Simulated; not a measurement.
In doubt: masses and optical values from hybrid runs of this build are listed as unsure (in some of the runs), which bears on the screening that GW takes from such a start.

GeS (puckered monolayer (GeS type)), computed twice by G0W0.

The cell holds 4 atoms: 2 Ge and 2 S. Cell: a = 3.970 Å, b = 3.705 Å, c = 28.000 Å, α = 90.0°, β = 90.0°, γ = 90.0°. Vacuum lies along c.

```xyz
4
Lattice="3.9697 0.0000 0.0000 0.0000 3.7054 0.0000 0.0000 0.0000 28.0000" Properties=species:S:1:pos:R:3
Ge    0.3629    0.0000   15.2008
S     2.0189    1.8527   15.1410
Ge    2.3478    1.8527   12.7992
S     0.0340    0.0000   12.8590
```

The structure was relaxed with LDA. The runs that relaxed it are not among those shown. PAW set soft_2, made with PBE.

The first (start HSE06, 6×6×1 mesh, 501 empty bands, screening to 66 eV; 1 × NVIDIA H100 80GB HBM3 (shared by 6 runs) with 3 threads of AMD EPYC 7R13 (Zen 3), shared host) gave, on its mesh: starting gap 2.12 eV, G0W0 gap 2.44 eV, mean of 1 + 4πα/V (set by the cell height) 2.46, 3.9 min.

**Question.** The second changes start from HSE06 to LDA and mesh from 6×6×1 to 8×8×1. What does it give?

It gave: starting gap 1.21 eV, G0W0 gap 1.88 eV, mean of 1 + 4πα/V (set by the cell height) 3.33, 2.8 min. The G0W0 gap moves by −0.56 eV, −0.91 eV from the start and +0.35 eV from the correction. Σc changes by −0.22 eV at the valence top and −0.49 eV at the conduction bottom, and Σx − Vxc between them by +0.61 eV.

Limits: not at the basis limit; coarse mesh for a sheet; no spin-orbit coupling.

[Paths, hosts, dates, memory and timing lines, banners, echoed tables and standing remarks are left out of the program output.]

[Logs are printed without paths, hosts, clocks, repeated set-up lines and the standing remarks that a program may print on its own settings, such as how far it seeks lower states.]

[Runs of the session that timed out or met a known fault of the program may be left out.]

[Cells called generated may have been cut or substituted from an entry of the Crystallography Open Database or the Materials Project.]

[Hosts, paths, dates, database ids (printed as entryN), source tags and the programs' standing remarks are cut or masked in the printed files.]
